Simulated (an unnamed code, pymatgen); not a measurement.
## What cell gives these lines?

A single-phase powder gives the lines below with neutrons of λ = 1.622 Å. It contains Tl, Cr and O. Its calculated density is 6.29 g/cm³.

Calculated pattern (pymatgen): kinematic powder neutron diffraction, constant wavelength, bound coherent scattering lengths of natural elements, Lorentz factor 1/(sin² θ cos θ), nuclear scattering alone, no thermal factor. Listed are the 25 strongest lines between 0° and 50°.

```
2θ (°)      I
14.060  100.0
19.366   30.6
21.376   23.5
26.400   15.0
28.338   12.6
30.786   11.7
31.332   11.5
34.482    9.5
34.502    9.5
37.097    6.8
37.103    6.6
37.993    8.0
38.238    3.5
38.251    3.5
39.314    1.4
41.409   83.8
41.431   84.1
42.733    6.7
42.766    6.7
43.082   47.4
43.361    6.4
43.544   95.4
44.486   33.2
44.514   33.0
44.909   40.6
```

Find the lattice, the cell and the symmetry.

A cell with triclinic axes accounts for every line: 1/d² = h²a*² + k²b*² + l²c*² + 2kl b*c* cos α* + 2hl a*c* cos β* + 2hk a*b* cos γ*. Least squares over the listed lines gives a*² = 0.110864, b*² = 0.043012, c*² = 0.022775, 2b*c* cos α* = -0.013493, 2a*c* cos β* = -0.000075 and 2a*b* cos γ* = 0.000022 Å⁻².

| 2θ (°) | 1/d² obs | hkl | 1/d² calc |
| --- | --- | --- | --- |
| 14.060 | 0.02277 | 001 | 0.02277 |
| 19.366 | 0.04301 | 010 | 0.04301 |
| 21.376 | 0.05230 | 011 | 0.05229 |
| 26.400 | 0.07928 | 0 1 -1 | 0.07928 |
| 28.338 | 0.09110 | 002 | 0.09110 |
| 30.786 | 0.10712 | 012 | 0.10712 |
| 31.332 | 0.11086 | 100 | 0.11086 |
| 34.482 | 0.13356 | 101 | 0.13356 |
| 34.502 | 0.13371 | 1 0 -1 | 0.13371 |
| 37.097 | 0.15385 | 1 -1 0 | 0.15385 |
| 37.103 | 0.15390 | 110 | 0.15390 |
| 37.993 | 0.16110 | 0 1 -2 | 0.16110 |
| 38.238 | 0.16310 | 111 | 0.16310 |
| 38.251 | 0.16321 | -1 1 1 | 0.16321 |

(The table shows the first 14 lines; the rest index alike.) Cell: a = 3.0033 Å, b = 4.9379 Å, c = 6.7859 Å, α = 77.55°, β = 89.96°, γ = 90.00°; volume 98.3 Å³. Any other cell of this lattice indexes as well.

In the true structure no condition holds for general hkl: the lattice is primitive. The space group sets no further condition on zones or rows. Absences alone leave P1 and P-1; intensities must choose among them.

The cell's mass is ρV/1.6605 = 372 u, which 1 × TlCr2O4 (372.37 u each) matches.

Structure used (TlCr2O4, P-1 (no. 2)):

```csv
site,atom,x,y,z
1e,Tl,1/2,1/2,0
1f,Cr,1/2,0,1/2
1g,Cr,0,1/2,1/2
2i,O,0.0003,0.2078,0.3476
2i,O,0.5002,0.7043,0.3485
```

The structure is made up (other elements in a known structure type) and was relaxed with DFT (PBE) in that symmetry; it need not be stable.

Measured cost of the runs behind these results (TlCr2O4), all on 4 threads of Intel Xeon Platinum 8581C at 2.10GHz (Emerald Rapids), shared host:

| program | run | level | atoms | k-mesh | cutoff | wall time |
| --- | --- | --- | --- | --- | --- | --- |
| pymatgen | neutron powder pattern | – | – | – | – | 1.3 s |
| unnamed code | cell relaxation | PBE, spin-polarised | 7 | 8×5×5 | 420 eV | 2.6 min |

[Logs are printed without paths, hosts, clocks, repeated set-up lines and the standing remarks that a program may print on its own settings, such as how far it seeks lower states.]

[A formula made up here can match a known compound.]
